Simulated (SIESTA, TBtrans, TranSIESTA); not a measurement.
# Green-function transport: 1 layer of Ag in Nb(110), on the host's in-plane sites, first of a series

Aim: the trend of the conductance over a series that starts from 1 layer of Ag in Nb(110), on the host's in-plane sites. The current runs along the third cell vector; the first and last atoms are layers of the leads.

Program: SIESTA 5.4.2, TranSIESTA 5.4.2 and TBtrans 5.4.2. Level of theory: PBE, numerical atomic orbitals (DZP), PseudoDojo norm-conserving files converted to PSML; Green functions with half-infinite leads, in the first sound run; inputs show where later runs differ. Results are calculated unless marked as measured.

## Step 1: The starting structure

The cell holds 14 atoms: 13 Nb and 1 Ag. Cell: a = 3.320 Å, b = 2.875 Å, c = 32.811 Å, α = 90.0°, β = 90.0°, γ = 54.7°. Regions: left electrode layer, 4 atoms (4 Nb); scattering region, 6 atoms (5 Nb and 1 Ag); right electrode layer, 4 atoms (4 Nb). The structure's axis is c.

Coordinates:

```xyz
14
Lattice="3.3200 0.0000 0.0000 1.6600 2.3476 0.0000 0.0000 0.0000 32.8113" Properties=species:S:1:pos:R:3 pbc="T T T"
Nb    0.0000    0.0000    1.1738
Nb    1.6600    0.0000    3.5214
Nb    0.0000    0.0000    5.8690
Nb    1.6600    0.0000    8.2166
Nb    0.0000    0.0000   10.5642
Nb    1.6600    0.0000   12.9118
Ag    0.0000    0.0000   15.2319
Nb    1.6600    0.0000   17.5519
Nb    0.0000    0.0000   19.8995
Nb    1.6600    0.0000   22.2471
Nb    0.0000    0.0000   24.5947
Nb    1.6600    0.0000   26.9423
Nb    0.0000    0.0000   29.2899
Nb    1.6600    0.0000   31.6375
```

## Step 2: The electrode

The half-infinite leads enter through self-energies, which come from the Hamiltonian of one bulk principal layer. This run also gives the lead's Fermi level, to which the junction is matched.

ELEC.fdf

```
SystemLabel ELEC
NumberOfAtoms 4
NumberOfSpecies 2
%block ChemicalSpeciesLabel
  1 41 Nb
  2 47 Ag
%endblock ChemicalSpeciesLabel
LatticeConstant 1.0 Ang
%block LatticeVectors
  3.320000 0.000000 0.000000
  1.660000 2.347595 0.000000
  0.000000 0.000000 9.390378
%endblock LatticeVectors
AtomicCoordinatesFormat Ang
%block AtomicCoordinatesAndAtomicSpecies
  0.000000 0.000000 1.173797 1
  1.660000 0.000000 3.521392 1
  0.000000 0.000000 5.868986 1
  1.660000 0.000000 8.216581 1
%endblock AtomicCoordinatesAndAtomicSpecies
XC.Functional GGA
XC.Authors PBE
PAO.BasisSize DZP
PAO.EnergyShift 0.01 Ry
PAO.SplitNorm 0.15
Mesh.Cutoff 300 Ry
ElectronicTemperature 300 K
Spin non-polarized
MaxSCFIterations 200
SCF.MustConverge true
SCF.DM.Tolerance 0.0001
SCF.H.Tolerance 0.001 eV
SCF.Mixer.Method Pulay
SCF.Mixer.Weight 0.05
SCF.Mixer.History 10
WriteMullikenPop 1
%block kgrid.MonkhorstPack
  8 0 0 0.0
  0 10 0 0.0
  0 0 10 0.0
%endblock kgrid.MonkhorstPack
Diag.ParallelOverK true
TS.HS.Save true
TS.DE.Save true
```

On the command line:

```bash
> OMP_NUM_THREADS=1 mpirun -n 8 siesta ELEC.fdf > s0.lead.out
```

Output:

```text
[set-up: chosen lines alone; mixer, timer, moment and ruler lines and repeats of a warning are left out throughout]
                           *  WELCOME TO SIESTA  *
reinit: Reading from file ELEC.fdf
reinit: System Label: ELEC
Semicore shell(s) with  8 electrons included in the valence for Nb
Semicore shell(s) with  8 electrons included in the valence for Ag
%block PAO.Basis                 # Define Basis set
# WARNING: This information might be incomplete!
Nb                    5                    # Species label, number of l-shells
 n=4   0   1                         # n, l, Nzeta
   3.051
   1.000
 n=5   0   2                         # n, l, Nzeta
   7.969      5.996
   1.000      1.000
 n=4   1   1                         # n, l, Nzeta
   3.497
   1.000
 n=5   1   1                         # n, l, Nzeta
   7.969
   1.000
 n=4   2   2                         # n, l, Nzeta
   6.142      4.248
   1.000      1.000
Ag                    5                    # Species label, number of l-shells
 n=4   0   1                         # n, l, Nzeta
   2.481
   1.000
 n=5   0   2                         # n, l, Nzeta
   6.899      5.057
   1.000      1.000
 n=4   1   1                         # n, l, Nzeta
   2.799
   1.000
 n=5   1   1                         # n, l, Nzeta
   6.899
   1.000
 n=4   2   2                         # n, l, Nzeta
   4.369      2.859
   1.000      1.000
%endblock PAO.Basis
siesta: System type = bulk
initatomlists: Number of atoms, orbitals, and projectors:      4    76    72
redata: Spin configuration                          = none
redata: Mesh Cutoff                                 =   300.0000 Ry
redata: Max. number of SCF Iter                     =      200
Total number of electrons:    52.000000
siesta: k-grid: Number of k-points = 449
Attempting to read DM from file... Failed...
InitMesh: MESH = 30 x 30 x 100 = 90000
InitMesh: Mesh cutoff (required, used) =   300.000   313.427 Ry
[...]
iscf     Eharris(eV)        E_KS(eV)     FreeEng(eV)     dDmax    Ef(eV) dHmax(eV)
   scf:    1    -6753.920077    -6773.029737    -6773.043103  0.526296 -3.122296  5.699149
   scf:    2    -6774.148938    -6773.594196    -6773.607614  0.037945 -3.204761  5.233260
   scf:    3    -6778.332229    -6776.605354    -6776.622400  0.339897 -4.171601  0.076403
   scf:    4    -6776.608374    -6776.607713    -6776.624326  0.010457 -4.145612  0.102343
   scf:    5    -6776.607936    -6776.607948    -6776.624714  0.003832 -4.204923  0.018670
   scf:    6    -6776.608036    -6776.607994    -6776.624739  0.000463 -4.203969  0.011542
   scf:    7    -6776.608111    -6776.608056    -6776.624757  0.000557 -4.199748  0.000582
mix: Pulay -- inversion failed, > SVD [rank/size] 4 / 6
   scf:    8    -6776.608057    -6776.608056    -6776.624757  0.000004 -4.199766  0.000573
SCF Convergence by DM+H criterion
max |DM_out - DM_in|         :     0.0000036808
max |H_out - H_in|      (eV) :     0.0005730344
SCF cycle converged after 8 iterations
[...]
siesta: E_KS(eV) =            -6776.6081
[...]
Max    0.000004    constrained
[...]
siesta: Final energy (eV):
siesta:  Band Struct. =   -1416.972876
siesta:       Kinetic =    1966.733171
siesta:       Hartree =     814.120892
siesta:         Edftu =       0.000000
siesta:       Eso     =       0.000000
siesta:    Ext. field =       0.000000
siesta:         Exch. =   -1319.419851
siesta:         Corr. =     -99.458149
siesta:     Bulk bias =       0.000000
siesta:   Exch.-corr. =   -1418.878000
siesta:  Ion-electron =   -3939.891243
siesta:       Ion-ion =   -4198.692877
siesta:       Ekinion =       0.000000
siesta: D3 dispersion =       0.000000
siesta:         Total =   -6776.608056
siesta:         Fermi =      -4.199766
[...]
WARNING: BASIS_ENTHALPY and BASIS_HARRIS_ENTHALPY files are deprecated. They will be removed in future releases.
[...]
Mulliken Atomic Populations:
Atom #   charge [q] valence [e]  Species
     1     0.000000   13.000000  Nb
     2    -0.000000   13.000000  Nb
     3     0.000000   13.000000  Nb
     4    -0.000000   13.000000  Nb
--------------------
 Total     0.000000
[...]
Job completed
Job completed
```

The job ended after 7.9 s (8 MPI ranks of Arm Neoverse V2, shared host; peak memory 1.4 GiB).

Numbers from this step:

```
free energy                                    : -6776.6248 eV
Fermi energy                                   : -4.200 eV
orbitals                                       : 76
largest coupling past the next principal layer : 0 eV
```

SIESTA lists orbital radii in bohr. The longest on the lead's atoms, 7.97 bohr, is 4.22 Å, so two such orbitals overlap up to 8.43 Å; the nearest atoms of layers two apart are 11.85 Å apart. The projectors of the pseudopotentials let the Hamiltonian reach a little farther than the overlap.

The open system couples each principal layer to its neighbours alone. The stored Hamiltonian has no element past the next layer.

## Step 3: The junction at zero bias, 14 atoms, case layers 1

This step: PBE, numerical atomic orbitals (DZP), PseudoDojo norm-conserving files converted to PSML; open system by non-equilibrium Green functions (TranSIESTA 5.4.2).

The scattering region is made self-consistent with the leads attached; the density comes from a contour in the complex plane, and the charge is free to flow in or out.

DEV.fdf

```
SystemLabel DEV
NumberOfAtoms 14
NumberOfSpecies 2
%block ChemicalSpeciesLabel
  1 41 Nb
  2 47 Ag
%endblock ChemicalSpeciesLabel
LatticeConstant 1.0 Ang
%block LatticeVectors
  3.320000 0.000000 0.000000
  1.660000 2.347595 0.000000
  0.000000 0.000000 32.811301
%endblock LatticeVectors
AtomicCoordinatesFormat Ang
%block AtomicCoordinatesAndAtomicSpecies
  0.000000 0.000000 1.173797 1
  1.660000 0.000000 3.521392 1
  0.000000 0.000000 5.868986 1
  1.660000 0.000000 8.216581 1
  0.000000 0.000000 10.564175 1
  1.660000 0.000000 12.911770 1
  0.000000 0.000000 15.231853 2
  1.660000 0.000000 17.551937 1
  0.000000 0.000000 19.899532 1
  1.660000 0.000000 22.247126 1
  0.000000 0.000000 24.594721 1
  1.660000 0.000000 26.942315 1
  0.000000 0.000000 29.289910 1
  1.660000 0.000000 31.637504 1
%endblock AtomicCoordinatesAndAtomicSpecies
XC.Functional GGA
XC.Authors PBE
PAO.BasisSize DZP
PAO.EnergyShift 0.01 Ry
PAO.SplitNorm 0.15
Mesh.Cutoff 300 Ry
ElectronicTemperature 300 K
Spin non-polarized
MaxSCFIterations 200
SCF.MustConverge true
SCF.DM.Tolerance 0.002
SCF.H.Tolerance 0.03 eV
TS.SCF.DM.Tolerance 0.0001
TS.SCF.H.Tolerance 2.205e-04 Ry
SCF.Mixer.Method Pulay
SCF.Mixer.Weight 0.05
SCF.Mixer.History 10
WriteMullikenPop 1
%block kgrid.MonkhorstPack
  8 0 0 0.0
  0 10 0 0.0
  0 0 2 0.0
%endblock kgrid.MonkhorstPack
%block TS.Elecs
  Left
  Right
%endblock TS.Elecs
%block TS.Elec.Left
  HS ELEC.TSHS
  DM-init bulk
  chemical-potential Left
  semi-inf-direction -A3
  electrode-position 1
  bulk true
  Eta 0.0001 eV
  Out-of-core true
  tbt.Out-of-core false
%endblock TS.Elec.Left
%block TS.Elec.Right
  HS ELEC.TSHS
  DM-init bulk
  chemical-potential Right
  semi-inf-direction +A3
  electrode-position end -1
  bulk true
  Eta 0.0001 eV
  Out-of-core true
  tbt.Out-of-core false
%endblock TS.Elec.Right
%block TS.ChemPots
  Left
  Right
%endblock TS.ChemPots
%block TS.ChemPot.Left
  mu V/2
  contour.eq
    begin
      C-Left
      T-Left
    end
%endblock TS.ChemPot.Left
%block TS.Contour.C-Left
  part circle
  from -110.0 eV + V/2 to -10 kT + V/2
  points 40
  method g-legendre
%endblock TS.Contour.C-Left
%block TS.Contour.T-Left
  part tail
  from prev to inf
  points 10
  method g-fermi
%endblock TS.Contour.T-Left
%block TS.ChemPot.Right
  mu -V/2
  contour.eq
    begin
      C-Right
      T-Right
    end
%endblock TS.ChemPot.Right
%block TS.Contour.C-Right
  part circle
  from -110.0 eV - V/2 to -10 kT - V/2
  points 40
  method g-legendre
%endblock TS.Contour.C-Right
%block TS.Contour.T-Right
  part tail
  from prev to inf
  points 10
  method g-fermi
%endblock TS.Contour.T-Right
TS.Elecs.Neglect.Principal true
TS.Contours.Eq.Pole 2.5 eV
%block TS.Contours.nEq
  neq
%endblock TS.Contours.nEq
%block TS.Contour.nEq.neq
  part line
  from -|V|/2 - 5 kT to |V|/2 + 5 kT
  delta 0.02 eV
  method mid-rule
%endblock TS.Contour.nEq.neq
Diag.ParallelOverK true
SaveElectrostaticPotential true
DM.UseSaveDM true
SolutionMethod transiesta
TS.Voltage 0 eV
TS.SCF.dQ.Converge false
TS.Contours.nEq.Eta 0.005 eV
```

On the command line:

```bash
> OMP_NUM_THREADS=1 mpirun -n 8 siesta DEV.fdf > s0.scf0.out
```

Output:

```text
[set-up: chosen lines alone; mixer, timer, moment and ruler lines and repeats of a warning are left out throughout]
                           *  WELCOME TO SIESTA  *
reinit: Reading from file DEV.fdf
reinit: System Label: DEV
Semicore shell(s) with  8 electrons included in the valence for Nb
Semicore shell(s) with  8 electrons included in the valence for Ag
# WARNING: This information might be incomplete!
siesta: System type = bulk
initatomlists: Number of atoms, orbitals, and projectors:     14   266   252
redata: Spin configuration                          = none
redata: Mesh Cutoff                                 =   300.0000 Ry
redata: Max. number of SCF Iter                     =      200
Total number of electrons:   188.000000
siesta: k-grid: Number of k-points = 93
Electrode: Left has very few k-points in the semi-infinite direction, at least 20 is recommended.
ts: Voltage                                         =    0.0000 Volts
ts: Electronic temperature                          =  300.000000 K
ts: Solution method                                 =    BTD
ts:           >> Electrodes <<
ts: >> Left
ts:   Semi-infinite direction for electrode         = negative wrt. E3
ts:   Chemical shift                                =    0.000000 eV
ts:   Electronic temperature                        =  300.000000 K
ts:   Bulk H, S in electrode region                 =    T
ts: >> Right
ts:   Semi-infinite direction for electrode         = positive wrt. E3
ts:   Chemical shift                                =    0.000000 eV
ts:   Electronic temperature                        =  300.000000 K
ts:   Bulk H, S in electrode region                 =    T
ts:            >> Residual contour <<
ts:    Number of poles                              =   16
ts:          >> Equilibrium contour <<
 Left principal cell is perfect!
 Right principal cell is perfect!
Attempting to read DM, EDM from TSDE file... Failed...
Attempting to read DM from file... Failed...
transiesta: Initialization run using siesta
InitMesh: MESH = 30 x 30 x 360 = 324000
InitMesh: Mesh cutoff (required, used) =   300.000   332.706 Ry
[...]
iscf     Eharris(eV)        E_KS(eV)     FreeEng(eV)     dDmax    Ef(eV) dHmax(eV)
   scf:    1   -24430.807124   -25652.179065   -25652.206166  0.761338 -2.806908427.180928
   scf:    2    93377.905468    11136.936833    11136.917048  3.947397 -9.152927**********
   scf:    3   -30305.934747   -25666.998677   -25667.041066  3.848175 -2.893528248.567973
   scf:    4   -26212.889404   -26209.569792   -26209.611385  0.768009 -3.407906 42.791327
   scf:    5   -26176.745185   -26214.532949   -26214.573684  0.183709 -3.457898 66.637875
   scf:    6   -26186.748066   -26222.977078   -26223.019017  0.134624 -3.424610 56.156499
   scf:    7   -26222.320881   -26228.137747   -26228.178388  0.050185 -3.602336 28.429854
   scf:    8   -26055.544344   -26177.190392   -26177.232371  0.161390 -4.131483129.522290
   scf:    9   -25778.183960   -26135.889574   -26135.930628  0.306115 -4.042335178.449773
   scf:   10   -26251.846979   -26202.619098   -26202.661694  0.085494 -4.468608106.004617
   scf:   11   -25337.172515   -26001.610610   -26001.648224  0.274799 -5.250781268.448232
   scf:   12   -26314.667115   -26223.290227   -26223.343423  0.121511 -5.108371 72.012102
   scf:   13   -26234.583884   -26240.067359   -26240.118562  0.076299 -5.173828  8.138059
   scf:   14   -26239.400274   -26240.182540   -26240.234754  0.018517 -5.202381  9.164927
   scf:   15   -26239.409465   -26240.468712   -26240.520000  0.019368 -5.206106  9.005846
   scf:   16   -26240.783774   -26240.655384   -26240.707017  0.007582 -5.216696  4.961626
   scf:   17   -26240.756764   -26240.727421   -26240.779303  0.003679 -5.220787  1.414402
   scf:   18   -26240.725877   -26240.729642   -26240.781850  0.003875 -5.254812  0.503993
   scf:   19   -26240.729890   -26240.731758   -26240.783800  0.003218 -5.236199  0.756084
   scf:   20   -26240.735811   -26240.734634   -26240.786716  0.001712 -5.245544  0.286942
   scf:   21   -26240.734824   -26240.734747   -26240.786820  0.001220 -5.248838  0.310134
   scf:   22   -26240.735132   -26240.734956   -26240.787023  0.000852 -5.251979  0.271085
   scf:   23   -26240.735269   -26240.735141   -26240.787213  0.000503 -5.257601  0.178501
   scf:   24   -26240.735285   -26240.735240   -26240.787323  0.000699 -5.267464  0.082174
[... further lines left out ...]
ts-q:    83.022    51.019     0.981    51.019     0.978 -0.454E-03
ts-scf:   21   -31836.758452   -31836.732094   -31836.732094  0.000333 -5.274689  0.043873
ts-q:    83.022    51.019     0.981    51.019     0.979  0.134E-03
ts-scf:   22   -31836.790047   -31836.760699   -31836.760699  0.000382 -5.274689  0.054901
ts-q:    83.021    51.019     0.981    51.019     0.979 -0.716E-03
ts-scf:   23   -31836.719375   -31836.740586   -31836.740586  0.000390 -5.274689  0.015970
ts-q:    83.021    51.019     0.981    51.019     0.979 -0.611E-03
ts-scf:   24   -31836.765948   -31836.753200   -31836.753200  0.000329 -5.274689  0.019103
ts-q:    83.021    51.019     0.980    51.019     0.979 -0.516E-03
ts-scf:   25   -31836.747969   -31836.750525   -31836.750525  0.000224 -5.274689  0.011427
ts-q:    83.021    51.019     0.980    51.019     0.979 -0.543E-03
ts-scf:   26   -31836.744415   -31836.747487   -31836.747487  0.000092 -5.274689  0.011643
ts-q:    83.021    51.019     0.980    51.019     0.979 -0.732E-03
ts-scf:   27   -31836.735608   -31836.741668   -31836.741668  0.000114 -5.274689  0.006293
ts-q:    83.021    51.019     0.980    51.019     0.979 -0.816E-03
ts-scf:   28   -31836.746389   -31836.744083   -31836.744083  0.000190 -5.274689  0.005696
ts-q:    83.021    51.019     0.980    51.019     0.979 -0.816E-03
ts-scf:   29   -31836.747086   -31836.745585   -31836.745585  0.000092 -5.274689  0.003419
ts-q:    83.021    51.019     0.980    51.019     0.979 -0.709E-03
ts-scf:   30   -31836.760809   -31836.753128   -31836.753128  0.000132 -5.274689  0.006396
ts-q:    83.021    51.019     0.980    51.019     0.979 -0.798E-03
ts-scf:   31   -31836.748416   -31836.750829   -31836.750829  0.000063 -5.274689  0.003756
ts-q:    83.021    51.019     0.980    51.019     0.979 -0.764E-03
ts-scf:   32   -31836.749434   -31836.750110   -31836.750110  0.000043 -5.274689  0.001994
SCF Convergence by DM+H criterion
max |DM_out - DM_in|         :     0.0000429001
max |H_out - H_in|      (eV) :     0.0019942168
     Q(TS) - Q(dev)          :    -0.0007635145
SCF cycle converged after 32 iterations
[...]
siesta: E_KS(eV) =           -26240.6363
[...]
Max    0.751849    constrained
[...]
Max    0.751849    constrained
[...]
transiesta: Charge distribution, target =    188.00000
Total charge                  [Q]  :    187.99924
Device                        [D]  :     83.02117
Left                          [E1] :    51.01906
Left                 / device [C1] :     0.98028
Right                         [E2] :    51.01906
Right                / device [C2] :     0.97872
Other                         [O]  :      0.98094
Excess charge                [dQ]  : -7.63515E-04
[...]
siesta: Final energy (eV):
siesta:  Band Struct. =   -5467.327404
siesta:       Kinetic =    7825.984483
siesta:       Hartree =    4567.111774
siesta:         Edftu =       0.000000
siesta:       Eso     =       0.000000
siesta:    Ext. field =       0.000000
siesta:         Exch. =   -4882.439709
siesta:         Corr. =    -357.681702
siesta:     Bulk bias =       0.000000
siesta:   Exch.-corr. =   -5240.121411
siesta:  Ion-electron =  -18417.640566
siesta:       Ion-ion =  -14975.970627
siesta:       Ekinion =       0.000000
siesta: D3 dispersion =       0.000000
siesta:         Total =  -26240.636347
ts:         E-dN  =       0.000000
ts:     Band Stru =   -2539.767188
ts:       Kinetic =    3902.502513
ts:      Ion-elec =  -20090.272359
ts:         Total =  -31836.750110
siesta:         Fermi =      -5.274689
siesta: Atomic forces (eV/Ang):
siesta:      1    0.000000   -0.000000   -0.000573
siesta:      2   -0.000000    0.000000   -0.000141
siesta:      3    0.000009   -0.000003    0.015048
siesta:      4   -0.000013    0.000005   -0.220481
siesta:      5    0.000005   -0.000003    0.096073
siesta:      6    0.000000   -0.000000   -0.751849
siesta:      7   -0.000001    0.000000   -0.005232
siesta:      8    0.000000   -0.000000    0.748979
siesta:      9    0.000001    0.000000   -0.134517
siesta:     10    0.000002   -0.000003   -0.133888
siesta:     11   -0.000010    0.000006    0.392348
siesta:     12    0.000008   -0.000003   -0.013062
siesta:     13   -0.000000    0.000000   -0.000466
siesta:     14    0.000000    0.000000    0.000714
siesta: ----------------------------------------
siesta:    Tot    0.000000   -0.000000   -0.007046
[...]
WARNING: BASIS_ENTHALPY and BASIS_HARRIS_ENTHALPY files are deprecated. They will be removed in future releases.
[...]
Mulliken Atomic Populations:
Atom #   charge [q] valence [e]  Species
     1     0.000000   13.000000  Nb
     2     0.000001   12.999999  Nb
     3     0.000402   12.999598  Nb
     4    -0.000076   13.000076  Nb
     5     0.022985   12.977015  Nb
     6    -0.052151   13.052151  Nb
     7     0.058364   18.941636  Ag
     8    -0.052101   13.052101  Nb
     9     0.020979   12.979021  Nb
    10     0.001255   12.998745  Nb
    11     0.001236   12.998764  Nb
    12    -0.000128   13.000128  Nb
    13    -0.000001   13.000001  Nb
    14    -0.000000   13.000000  Nb
--------------------
 Total     0.000764
[...]
Job completed
Job completed
```

It took 2.8 min on 8 MPI ranks; peak memory 1.9 GiB.

Numbers from this step:

| Quantity | Value |
| --- | --- |
| orbitals | 266 |
| excess charge of the open region | -7.64e-4 e |

The open region is not held to a fixed charge; it ends 7.6e-4 electron under neutrality, which is small.

(Continued in part 2 of 4.)

[Logs are printed without paths, hosts, clocks, repeated set-up lines and the standing remarks that a program may print on its own settings, such as how far it seeks lower states.]

[Hosts, paths, dates, database ids (printed as entryN), source tags and the programs' standing remarks are cut or masked in the printed files.]

[The hand estimate by Mott's formula is printed only where it lies within 25 % of the full integral.]
